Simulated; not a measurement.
**YTe (Fm-3m): following an unstable mode**

Which phase does YTe (Fm-3m) fall into along its unstable mode, and how much energy does it gain?

Method: DFT PBEsol, scalar-relativistic, plane waves, PAW; PAW set soft_1.

The database entry behind the starting cell differs from later determinations by our own check (0.1 to 0.3 % short, probably kX units), so it need not match the best structure at ambient conditions.

## 1. Set-up

Symmetry: Fm-3m, No. 225, cubic system. Conventional cell: a = 6.079 Å, b = 6.079 Å, c = 6.079 Å, α = 90.00°, β = 90.00°, γ = 90.00°. Y has 6 Te at 3.04 Å nearest. Te has 6 Y at 3.04 Å nearest. Farther neighbours and most contacts between anions are not listed.

Coordinates:

```cif
data_structure
_symmetry_space_group_name_H-M 'P 1'
_symmetry_Int_Tables_number 1
_cell_length_a 4.2987
_cell_length_b 4.2987
_cell_length_c 4.2987
_cell_angle_alpha 60.000
_cell_angle_beta 60.000
_cell_angle_gamma 60.000
_cell_volume 56.17
loop_
_atom_site_label
_atom_site_type_symbol
_atom_site_fract_x
_atom_site_fract_y
_atom_site_fract_z
_atom_site_occupancy
Y1 Y 0.50000 0.50000 0.50000 1
Te2 Te 0.00000 0.00000 0.00000 1
```

## 2. Phonons on a q mesh

The cell comes from relaxations at this level that are not shown. Stability and thermal properties need the whole zone. Linear response on a 4×4×4 q mesh gives force constants as far as a supercell of that size would.

Input file input.yaml:

```yaml
crystal:
  lattice:
    - [0.0, 3.0396212723, 3.0396212723]
    - [3.0396212723, 0.0, 3.0396212723]
    - [3.0396212723, 3.0396212723, 0.0]
  atoms:
    - { symbol: "Y", position: [0.5, 0.5, 0.5] }
    - { symbol: Te, position: [0.0, 0.0, 0.0] }
kpoints:
  mp_grid: { grid: [12, 12, 12] }
hamiltonian:
  xc: pbesol
  pseudopotentials: { kind: paw, paw: { folder: soft_1 }, xc_functional: pbe }
scf:
  occupations: { method: methfessel_paxton, width: 0.2 }
output:
  eigenvalues: true
phonons:
  method: dfpt
  qmesh: [4, 4, 4]
  temperatures: { t_max: 1000, t_step: 50 }
  qpath:
    path:
      - [[0.0, 0.0, 0.0], [0.5, 0.0, 0.5], [0.625, 0.25, 0.625]]
      - [[0.375, 0.375, 0.75], [0.0, 0.0, 0.0], [0.5, 0.5, 0.5], [0.5, 0.25, 0.75], [0.5, 0.0, 0.5]]
    npoints: 10
```

On the command line:

```console
dft run input.yaml --threads 4 --pin off --max-ram 10240MiB --backend cpu --events-out ev --progress --plain --runs-dir out
```

Numbers of over 12 decimals in the logs are rounded to 6 here.

Output:

```text
Engine: dft, aarch64-unknown-linux-gnu
Pseudopotentials: kind: paw
Pseudopotential: Y, paw, valence charge 11, recommended cutoff 420 eV (normal), soft_1/Y.paw
Pseudopotential: Te, paw, valence charge 16, recommended cutoff 420 eV (normal), soft_1/Te.paw
Functional definition: PBEsol
  exchange = pbesol_x
  correlation = pbesol_c
Crystal: 2 atoms, lattice volume = 56.168 Å³
Basis set: ecut = 420 eV, 1067 PW (Γ), exchange–correlation on 60×60×60 points (8 copies of the dense FFT grid, shifted against one another)
Bands: 18, of which v1, the nominal top of the filled ones, is band 14 counted from 1 (13 counted from 0)
Symmetry: 48 space group operations
k-points: 72 of 1728
Non-local potential: Y, projectors of the file, l = 0: 3, l = 1: 2, l = 2: 2, l = 3: 1
Non-local potential: Te, projectors of the file, l = 0: 2, l = 1: 2, l = 2: 2, l = 3: 1
PAW form: soft (Blöchl's): semilocal exchange-correlation on the pseudo side does not see the compensation charge
PAW frozen core: Y, regenerated for the run's functional, and the local potential with it (the file was generated under x = pbe(κ = 0.804, μ = 0.219515), c = pbe(β = 0.066725))
PAW frozen core: Te, regenerated for the run's functional, and the local potential with it (the file was generated under x = pbe(κ = 0.804, μ = 0.219515), c = pbe(β = 0.066725))
PAW one-centre angular grid: Y, 590 points (default); XC on 64 Gauss nodes
PAW one-centre angular grid: Te, 590 points (default); XC on 64 Gauss nodes
Initial density: superposition of atomic densities (chi_scale 0.1, normalization cell, long waves kept (reshape's long-wave potential 0.00 eV rms))
Initial wavefunctions: pseudopotential atomic-orbital guess
Functional: x = pbesol(κ = 0.804, μ = 0.123457), c = pbesol(β = 0.046)
SCF iter   1: F=—  HF=-10699.809216 eV  |F-HF|=—  |Δ(HF+E_count)|=         —  Δρ=3.17e-2  dr2=1.08e0  ethr=3.10e-3  ⟨swp⟩=6.7  Hψ=16052  notcnv=0
automatic band count: the SCF goes on with 22 bands, as 18 were too few: the levels above may hold too much charge
preconditioner: auto → Kerker (q_TF=auto, 2.415 Å⁻¹)  [metal: Δε(μ)=0.054 eV  Ē_g=9.338 eV  σ=0.200 eV  W_gap=0.22  n_scr=14 (ndim 8)  ℏωp=14.9 eV  f_vac=0.000  D(μ)=0.95/eV (n_scr^D=0)]
SCF iter   2: F=—  HF=-10699.512260 eV  |F-HF|=—  |Δ(HF+E_count)|=   2.97e-1  S|Δr|=    0.00e0  Δρ=1.58e-2  dr2=2.44e-1  ethr=3.10e-3  ⟨swp⟩=2.0  Hψ=2547  notcnv=0  defer=171
SCF iter   3: F=—  HF=-10699.452129 eV  |F-HF|=—  |Δ(HF+E_count)|=   6.01e-2  S|Δr|=    0.00e0  Δρ=2.95e-3  dr2=4.20e-3  ethr=9.03e-4  ⟨swp⟩=2.2  Hψ=2228  notcnv=0  defer=171
SCF iter   4: F=—  HF=-10699.453152 eV  |F-HF|=—  |Δ(HF+E_count)|=   1.02e-3  S|Δr|=    0.00e0  Δρ=8.16e-4  dr2=5.51e-4  ethr=1.55e-5  ⟨swp⟩=2.7  Hψ=2699  notcnv=0  defer=171
SCF iter   5: F=—  HF=-10699.453082 eV  |F-HF|=—  |Δ(HF+E_count)|=   6.95e-5  S|Δr|=    0.00e0  Δρ=2.19e-4  dr2=4.67e-5  ethr=2.04e-6  ⟨swp⟩=1.8  Hψ=1589  notcnv=0  defer=171
SCF iter   6: F=—  HF=-10699.453079 eV  |F-HF|=—  |Δ(HF+E_count)|=   3.29e-6  S|Δr|=    0.00e0  Δρ=4.27e-5  dr2=1.51e-6  ethr=1.73e-7  ⟨swp⟩=2.0  Hψ=1677  notcnv=0  defer=171
SCF iter   7: F=—  HF=-10699.453080 eV  |F-HF|=—  |Δ(HF+E_count)|=   1.19e-6  S|Δr|=    0.00e0  Δρ=9.99e-6  dr2=5.00e-8  ethr=5.59e-9  ⟨swp⟩=2.0  Hψ=1914  notcnv=0  defer=171
SCF iter   8: F=—  HF=-10699.453080 eV  |F-HF|=—  |Δ(HF+E_count)|=   2.12e-8  S|Δr|=    0.00e0  Δρ=1.84e-6  dr2=1.46e-9  ethr=1.85e-10  ⟨swp⟩=2.0  Hψ=2206  notcnv=0  defer=171
SCF iter   9: F=—  HF=-10699.453080 eV  |F-HF|=—  |Δ(HF+E_count)|=  7.82e-10  S|Δr|=    0.00e0  Δρ=2.68e-7  dr2=2.63e-11  ethr=5.42e-12  ⟨swp⟩=2.2  Hψ=1976  notcnv=0  defer=171
SCF iter  10: F=-10699.453080 eV  HF=-10699.453080 eV  |F-HF|=3.64e-12  |Δ(HF+E_count)|=  7.28e-12  S|Δr|=    0.00e0  Δρ=6.08e-8  dr2=1.38e-12  ethr=1.00e-12  ⟨swp⟩=13.2  Hψ=9360  notcnv=0
SCF 1 converged in 10 iterations: F = -10699.453080 eV  dr2 = 1.38e-12
  greatest PAW one-centre occupation: 0.998 electrons in one spin orbital (limit 2), on the Te atom at site 1 (counted from 0), in its partial waves of l = 2
phonons: the bands overlap, so this run is a metal and interpolates without the dipole-dipole term. If the crystal is really an insulator or semiconductor, its LO-TO splitting is missing
NSCF: frozen V_eff on 72 k-points
WARN: eigensolver did not converge in 2 slots of this pass, the one above among them; of largest residual over every band (k=0): 1 band(s) unlocked (lowest unlocked band 21, counted from 0; max residual 2.63e-5 eV among the unlocked bands, 2.63e-5 eV over every band); of lowest unlocked band (k=0): band 21
NSCF: frozen V_eff on 163 k-points
DFPT response loops at q = (0, 0, 0) (fractional): preconditioner auto → Kerker (q_TF=auto, 2.415 Å⁻¹) (partly filled bands, converged f_vac=0.000); β = 1.00, the filter's whole step (`scf.mixing.beta` (0.50) is not read by the response loops under this deck's `scf.mixing.preconditioner`; to damp them name `kerker` or `kerker_dos`, under which they read `scf.mixing.beta`, and type it under 1.00, their step now; both keys bind the ground state too); Broyden in place of MSR1
NSCF: frozen V_eff on 1872 k-points
DFPT response loops at q = (0, 0, 0.25) (fractional): mixed as the last ones told, above
NSCF: frozen V_eff on 952 k-points
DFPT response loops at q = (0, 0, -0.5) (fractional): mixed as the last ones told, above
NSCF: frozen V_eff on 1020 k-points
DFPT response loops at q = (0, 0.25, 0.25) (fractional): mixed as the last ones told, above
NSCF: frozen V_eff on 3456 k-points
DFPT response loops at q = (0, 0.25, -0.5) (fractional): mixed as the last ones told, above
NSCF: frozen V_eff on 1872 k-points
DFPT response loops at q = (0, 0.25, -0.25) (fractional): mixed as the last ones told, above
NSCF: frozen V_eff on 560 k-points
DFPT response loops at q = (0, -0.5, -0.5) (fractional): mixed as the last ones told, above
NSCF: frozen V_eff on 1020 k-points
DFPT response loops at q = (0.25, -0.5, -0.25) (fractional): mixed as the last ones told, above
SCF converged after 10 iterations
Stability not checked: this state was not tested for a lower state beside it, because cold or Methfessel-Paxton smearing, or corrected tetrahedra, fill the levels in a way that the test cannot read (fill_not_monotonic; see scf.lower_state_search)
Free energy (F): -10699.453080 eV
Harris-Foulkes:  -10699.453080 eV  (|F-HF|=3.64e-12)
Internal energy: -10699.456739 eV  (E = F + TS)
E sigma→0 (E₀):  -10699.453995 eV
Entropy (-TS):   0.003659 eV (1.830 meV/atom)
Fermi energy:    12.331599 eV
--- Per-component energies (eV) ---
  E_band       = -326.673516
  E_kinetic    = 491.810192
  E_local      = -2089.460835  (includes V_loc(G=0)·N_el)
  E_nonlocal   = 98.400467
  E_hartree    = 961.538284
  E_xc         = -300.030935
  E_vxc        = -308.714998  (∫ρ·V_xc dr)
  E_paw        = -7360.841396  (= ΣΔE_a)
  E_vpaw       = -441.784969  (= ΣTr[D̂ρ^β])
  E_aug_tail   = 0.000108  (compensation charges beyond the density's cutoff)
  E_ewald      = -2501.396208
  E_core_change = 0.523585  (= ΣΔE_core)
  E_smearing   = 0.003659  (= −TS)
  E_closure    = 0.000000  (closes the sum)
  Σ components = -10699.453080   (vs F -10699.453080, Δ=0.00e0)
--- Band table (eV; the first three rows and the last of 72) ---
  k-point 0: bands = [... 10 lower, 10.1329, 10.1329, 10.1329, 12.0393, 12.0393, 12.0393, 12.6655, 12.6655, ... 4 higher]
  k-point 1: bands = [... 10 lower, 9.5904, 9.8625, 9.8625, 12.1633, 12.1633, 12.1870, 13.0195, 13.0195, ... 4 higher]
  k-point 2: bands = [... 10 lower, 8.5756, 9.3419, 9.3419, 12.3419, 12.4429, 12.4429, 13.8693, 13.8693, ... 4 higher]
  k-point 71: bands = [... 10 lower, 7.6491, 7.6491, 7.7101, 13.1209, 13.1209, 13.8157, 14.9164, 15.0014, ... 4 higher]
--- Phonons (Γ-DFPT): 2 representative perturbations + reference (Σ response iterations 6) ---
  ASR residual: 6.520e-5 → 0.000e0 eV/Å²; symmetrization residual: 1.498e-5 eV/Å²
  ASR residual per site (eV/Å²): 1.73e-5 6.52e-5
  Γ frequencies (cm⁻¹): 0.00 0.00 0.00 177.34 177.34 177.34
--- Phonons (arbitrary-q DFPT): 8 irreducible q on the 4×4×4 mesh ---
  q = [0.0000, 0.0000, 0.0000] (star 1, of the zone-centre solve; hermiticity 4.94e-6, symmetrization 1.96e-11): -0.00 0.00 0.00 177.34 177.34 177.34
  q = [0.0000, 0.0000, 0.2500] (star 8, 2 solved perturbations on 936 of 1728 k-point pairs; hermiticity 7.90e-6, symmetrization 8.56e-12): 67.16 67.16 77.22 163.40 164.06 164.06
  q = [0.0000, 0.0000, -0.5000] (star 4, 2 solved perturbations on 476 of 1728 k-point pairs; hermiticity 1.76e-13, symmetrization 7.61e-12): 83.01 120.66 120.66 124.63 124.63 135.68
  q = [0.0000, 0.2500, 0.2500] (star 6, 4 solved perturbations in 1608 linear systems a pass and spin channel, the states on 510 of 1728 k-point pairs; hermiticity 3.34e-6, symmetrization 7.25e-13): 30.69 30.69 113.57 129.55 178.27 178.27
  q = [0.0000, 0.2500, -0.5000] (star 24, 4 solved perturbations in 5328 linear systems a pass and spin channel, the states on 1728 of 1728 k-point pairs; hermiticity 1.06e-5, symmetrization 7.64e-14): 43.07 70.80 73.62 159.59 161.40 163.38
  q = [0.0000, 0.2500, -0.2500] (star 12, 4 solved perturbations in 2892 linear systems a pass and spin channel, the states on 936 of 1728 k-point pairs; hermiticity 6.26e-6, symmetrization 4.06e-12): 36.44 99.02 114.41 124.83 131.80 175.42
  q = [0.0000, -0.5000, -0.5000] (star 3, 4 solved perturbations in 886 linear systems a pass and spin channel, the states on 280 of 1728 k-point pairs; hermiticity 6.59e-6, symmetrization 1.17e-12): -21.08 32.58 32.58 173.21 175.00 175.00
  q = [0.2500, -0.5000, -0.2500] (star 6, 4 solved perturbations in 1544 linear systems a pass and spin channel, the states on 510 of 1728 k-point pairs; hermiticity 5.58e-7, symmetrization 4.00e-12): 26.95 26.95 98.12 127.54 173.58 173.58
  sum rule: each row above includes the acoustic sum rule's correction from the zone centre's row sums; it moved no ω² by more than (0.37 cm⁻¹)²
  mesh force constants: q→R imaginary residual 6.20e-18; ASR residual 6.520e-5 → 0.000e0 eV/Å²; symmetrization residual 6.217e-15 eV/Å²
  interpolated dispersion: 62 rows × 6 modes
  density of states and harmonic sums: on the 20×20×20 q-mesh, interpolated from the force constants of a 4×4×4 supercell (no non-analytic term)
  largest difference from the sums on the solved wave vectors: F 4.75e-3 eV, S 5.91e-6 and C_V 1.44e-6 eV/K
  zero-point energy: 0.041477 eV/cell   skipped modes (ω ≤ 0): 34, of them read as no rigid motion or as one in doubt: 31 (1.069e-1 modes/cell left out, lowest -28.30 cm⁻¹)   left out of the sums: 1.79e-2 of the cell's modes: C_V's classical limit lies that fraction below 3 k_B per atom; for a crystal, a wire or a layer, F and S can be off by more, and a phonons.interpolated_qmesh denser along its periods is the remedy for the sampling
```

It took 6.3 min on 4 threads of Arm Neoverse V1, shared host; peak memory 4.1 GiB; 25 min of CPU time.

Reading the cycles: dr2 is the Hartree energy of the density residual (eV), the measure of convergence; HF is the Harris–Foulkes estimate of the energy, which meets the free energy F at convergence.

Numbers from this step:

* volume per atom: 28.08 Å³
* gap on the k-mesh: 0 eV
* sum-rule residual before enforcement: 6.52e-5 eV/Å²
* lowest frequency on the path: -28.30 cm⁻¹
* point group: m-3m
* highest frequency on the path or at a solved wavevector: 178.4 cm⁻¹
* highest optical mode at the zone centre (no LO-TO term): 177.3 cm⁻¹
* lowest optical zone-centre mode: 177.3 cm⁻¹
* lowest mode on the q mesh (acoustic modes at Γ apart): -21.08 cm⁻¹

Frequencies (cm⁻¹) solved at each irreducible wavevector; negative means imaginary. Frequencies by wavevector, by row:

```tsv
q in reciprocal lattice units	star	mode 1	mode 2	mode 3	mode 4	mode 5	mode 6
0 0 0	1	0	0	0	177.3	177.3	177.3
0 0 0.25	8	67.2	67.2	77.2	163.4	164.1	164.1
0 0 -0.5	4	83	120.7	120.7	124.6	124.6	135.7
0 0.25 0.25	6	30.7	30.7	113.6	129.6	178.3	178.3
0 0.25 -0.5	24	43.1	70.8	73.6	159.6	161.4	163.4
0 0.25 -0.25	12	36.4	99	114.4	124.8	131.8	175.4
0 -0.5 -0.5	3	-21.1	32.6	32.6	173.2	175	175
0.25 -0.5 -0.25	6	26.9	26.9	98.1	127.5	173.6	173.6
```

Interpolated from a 4×4×4 q mesh. The phonon branches at the labelled points (cm⁻¹):

```tsv
point	branch 1	branch 2	branch 3	branch 4	branch 5	branch 6
Γ	0	0	0	177	177	177
halfway	31	31	114	130	178	178
X	-21	33	33	173	175	175
halfway	-26	45	46	171	172	173
U	-27	68	68	160	162	172
jump to K	-27	68	68	160	162	172
halfway	39	93	96	144	145	178
Γ	0	0	0	177	177	177
halfway	67	67	77	163	164	164
L	83	121	121	125	125	136
halfway	50	68	111	129	160	161
W	27	27	98	128	174	174
halfway	-27	44	62	159	172	176
X	-21	33	33	173	175	175
```

The phonon branches as a text plot (rows in cm⁻¹):

```
    174 |***********************************             ********
    165 |  *      **    ***       **       **          **     *
    157 |   *    *        *      *           *       **
    148 |                  *    *             *    **       **
    140 |    ** *           *   *              *****
    131 |      *             ***                * **********
    122 |                                        *
    114 |      *             **                 * *****
    105 |    **                *               *   *   **
     97 |                   *** *                        ***
     88 |       *           *    *           ****   *
     79 |   *              *     *          **   *** *      *
     71 |                 *       **        *       * *      *
     62 |        *       *                 *         *
     54 |  *            *         **      **          **      *
     45 |              *            *     *            **   ***
     36 |       *******      *****  *    *              *  *   **
     28 | *  ***                  ** *   *               **
     19 |  **               *       **  *                  *
     10 | *                          *  *
      2 |*          *                 **
     -7 |
    -15 |                  *
    -24 |            ******                                 *****
         Γ           X  U|K            Γ         L        W     X
```

Symmetry leaves 8 wavevectors to solve. The lowest mode among them, the acoustic zeros apart, lies at q = (0, -0.5, -0.5) and is imaginary, 21.1i cm⁻¹, so the energy falls along it. Between them the interpolated path dips to 28i cm⁻¹.

## 3. The mode frozen in, largest atomic shift 0 Å

The mode followed lies at q = (0, -0.5, -0.5) with frequency 21.1i cm⁻¹, the softest among the wavevectors solved. At small amplitude the distorted cell has space group no. 129 by a symmetry search on the positions. The undistorted cell that holds it gives the zero of energy on the same k mesh.

System of this step: YTe. The structure is cubic, space group Fm-3m (No. 225). Conventional cell: a = 6.079 Å, b = 6.079 Å, c = 6.079 Å, α = 90.00°, β = 90.00°, γ = 90.00°. Nearest to Y lie 6 Te at 3.04 Å. Te has 6 Y at 3.04 Å nearest. Farther neighbours and most contacts between anions are not listed.

input.yaml, the sections that differ from step 2:

```yaml
crystal:
  lattice:
    - [0.0, -3.0396212723, -3.0396212723]
    - [0.0, 3.0396212723, -3.0396212723]
    - [6.0792425447, 0.0, 0.0]
  atoms:
    - { symbol: "Y", position: [0.5, 0.5, 0.0] }
    - { symbol: "Y", position: [0.0, 0.0, 0.5] }
    - { symbol: Te, position: [0.5, 0.5, 0.5] }
    - { symbol: Te, position: [0.0, 0.0, 0.0] }
kpoints:
  mp_grid: { grid: [10, 10, 8] }
output:
  forces: true
  stress: true
  eigenvalues: true
# hamiltonian, scf: as in step 2
# phonons: removed
```

Output:

```text
[...]
Crystal: 4 atoms, lattice volume = 112.336 Å³
Basis set: ecut = 420 eV, 2173 PW (Γ), exchange–correlation on 60×60×90 points (8 copies of the dense FFT grid, shifted against one another)
Bands: 33, of which v1, the nominal top of the filled ones, is band 27 counted from 1 (26 counted from 0)
Symmetry: 32 space group operations
[...]
k-points: 105 of 800
[...]
k-point 0: bands = [... 23 lower, 10.1316, 10.1316, 10.1330, 10.3580, 12.0396, 12.0412, 12.0412, 12.6664, ... 2 higher]
  k-point 1: bands = [... 23 lower, 9.6067, 9.9945, 9.9945, 10.4033, 11.9411, 12.2756, 12.2756, 12.6960, ... 2 higher]
  k-point 2: bands = [... 23 lower, 9.0297, 9.7175, 9.7175, 10.5371, 11.6875, 12.7824, 12.8299, 12.8299, ... 2 higher]
  k-point 104: bands = [... 23 lower, 7.6484, 7.7109, 7.7109, 13.1222, 13.1222, 13.1222, 13.1222, 13.8172, ... 2 higher]
[key lines of the parts left out:]
SCF converged after 8 iterations
Free energy (F): -21398.896479 eV
Fermi energy:    12.348867 eV
P = ⅓ Tr σ = 0.0255 GPa (0.255 kbar)
```

Wall time 5.7 s (4 threads); peak memory 0.58 GiB.

This step gave:

- pressure: 0.02551 GPa
- energy from the undistorted cell: 0 meV/atom

The run ends at a pressure of 0.03 GPa.

## 4. The mode frozen in, largest atomic shift 0.22 Å

The atoms are moved along the unstable eigenvector, the largest shift by 0.22 Å, with the cell fixed.

input.yaml, the sections that differ from step 3:

```yaml
crystal:
  lattice:
    - [0.0, -3.0396212723, -3.0396212723]
    - [0.0, 3.0396212723, -3.0396212723]
    - [6.0792425447, 0.0, 0.0]
  atoms:
    - { symbol: "Y", position: [0.5, 0.5, -0.036188719] }
    - { symbol: "Y", position: [0.0, 0.0, 0.536188719] }
    - { symbol: Te, position: [0.5, 0.5, 0.4716363908] }
    - { symbol: Te, position: [0.0, 0.0, 0.0283636092] }
# kpoints, hamiltonian, scf, output: as in step 3
```

Output:

```text
[...]
Crystal: 4 atoms, lattice volume = 112.336 Å³
Basis set: ecut = 420 eV, 2173 PW (Γ), exchange–correlation on 60×60×90 points (8 copies of the dense FFT grid, shifted against one another)
Bands: 33, of which v1, the nominal top of the filled ones, is band 27 counted from 1 (26 counted from 0)
Symmetry: 16 space group operations
[...]
k-points: 105 of 800
[...]
k-point 0: bands = [... 23 lower, 10.0425, 10.1209, 10.1209, 10.3541, 12.1315, 12.1315, 12.1680, 12.6839, ... 2 higher]
  k-point 1: bands = [... 23 lower, 9.5761, 10.0364, 10.0364, 10.3969, 12.0675, 12.3100, 12.3100, 12.7099, ... 2 higher]
  k-point 2: bands = [... 23 lower, 8.8926, 9.8684, 9.8684, 10.5204, 11.8149, 12.7333, 12.7333, 12.7821, ... 2 higher]
  k-point 104: bands = [... 23 lower, 7.6621, 8.1209, 8.1209, 12.1814, 12.1814, 13.8429, 13.8429, 14.5220, ... 2 higher]
[key lines of the parts left out:]
SCF converged after 8 iterations
Free energy (F): -21398.906366 eV
Fermi energy:    12.234327 eV
P = ⅓ Tr σ = -0.1660 GPa (-1.660 kbar)
```

Run time: 5.8 s. Hardware: 4 threads; peak memory 0.58 GiB; 22 s of CPU time.

Numbers from this step:

```
pressure                         : -0.1660 GPa
energy from the undistorted cell : -2.529 meV/atom
```

The energy, extrapolated to zero smearing, is -2.53 meV/atom against the undistorted cell.

The run ends at a pressure of -0.17 GPa, with forces up to 0.043 eV/Å.

## 5. Energy along the mode, all amplitudes (two of the runs are shown above)

An imaginary frequency means negative curvature, so the energy should fall and then rise again as anharmonic terms take over.

This step gave:

| Property | Result |
| --- | --- |
| depth at the lowest point sampled | 2.529 meV/atom |
| largest atomic shift at that point | 0.22 Å |

Energy from the parent against largest atomic shift:

```tsv
largest atomic shift (Å)	energy from the parent (meV/atom)
0.000	0
0.040	-0.196
0.080	-0.773
0.140	-2.02
0.220	-2.53
0.320	2.88
0.450	37.0
```

Displacement at unit largest shift by atom:

```tsv
atom	x (Å)	y (Å)	z (Å)	size
Y1	-1.00	0.00	0.00	1.00
Y2	1.00	0.00	0.00	1.00
Te3	-0.78	0.00	0.00	0.78
Te4	0.78	0.00	0.00	0.78
```

The lowest of the steps tried is at 0.22 Å, 2.53 meV/atom below the parent; the bottom of the well need not coincide with a step.

(Continued in part 2 of 2.)

[Logs are printed without paths, hosts, clocks, repeated set-up lines and the standing remarks that a program may print on its own settings, such as how far it seeks lower states.]

[Hosts, paths, dates, database ids (printed as entryN), source tags and the programs' standing remarks are cut or masked in the printed files.]
